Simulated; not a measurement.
# Calculated records

## Relaxing random alloy of the zinc-blende InAs-InSb line, x = 0.25 (64 atoms)

The cell holds 64 atoms: 32 In, 24 As and 8 Sb. Its edges and angles: a = 12.613 Å, b = 12.719 Å, c = 12.644 Å, α = 90.1°, β = 90.7°, γ = 90.0°. It derives from InAs (zinc-blende InAs-InSb) and InSb, repeated 2×2×2. zinc-blende InAs-InSb: 64 atoms, 8 of 32 As sites given to Sb at random, cell and internal coordinates interpolated linearly between the end members (Vegard's rule), displaced by a Gaussian of 0.02 Å. Lattice constants are starting values near those of PBE; then relaxed.

```yaml
method: Kohn-Sham DFT, PBE, PAW (set soft_2), plane waves (and 2 further levels or steps)
program: unnamed code
settings_of_one_run: cutoff 420 eV, 1×1×1 k-mesh, Fermi-Dirac occupations, smearing width 0.025 eV, threads 4, repeats 1×1×1, PAW set soft 2
cost: 6 runs, 17 min in all on 4 threads of Arm Neoverse V2, shared host (the runs of this entry)
notes: One k-point samples the zone, so gaps and level spacings can miss the band edges. 3 levels are partly filled by over 2 % (at Γ alone), and the list of levels jumps by 0.78 eV between +0.73 and +1.52 eV: the Fermi level sits among few, sparse states, as at a band edge, among defect levels or in a metal whose levels bunch into shells on a coarse mesh. The host structure and its lattice constant were typed by rule, without a check against the phase diagram. Only the Γ point is sampled in the main run, in a cell whose shortest periodic width is 13 Å, which is coarse for a cell with partly filled levels. Spin–orbit coupling is left out, which matters for the levels of the heavy elements.
energy_change_in_the_relaxation: -33.66 meV/atom
r_m_s_displacement: 0.112 Å
largest_displacement: 0.222 Å
free_energy_per_atom: -5430.6750 eV/atom
density: 5.278 g/cm³
pressure: 0.002549 GPa
r_m_s_force_component: 0.00691 eV/Å
wall_time_of_the_6_dft_runs: 17 min
```

Relaxation lowers the energy by 33.7 meV/atom and moves atoms by 0.11 Å r.m.s.; the r.m.s. force component goes from 0.41 to 0.0069 eV/Å. Displacements are taken in the final cell, so they leave out its strain. By the final cutoffs no bond was broken or made. The cell grew by 1.4 % in volume.

[Logs are printed without paths, hosts, clocks, repeated set-up lines and the standing remarks that a program may print on its own settings, such as how far it seeks lower states.]

[Hosts, paths, dates, database ids (printed as entryN), source tags and the programs' standing remarks are cut or masked in the printed files.]
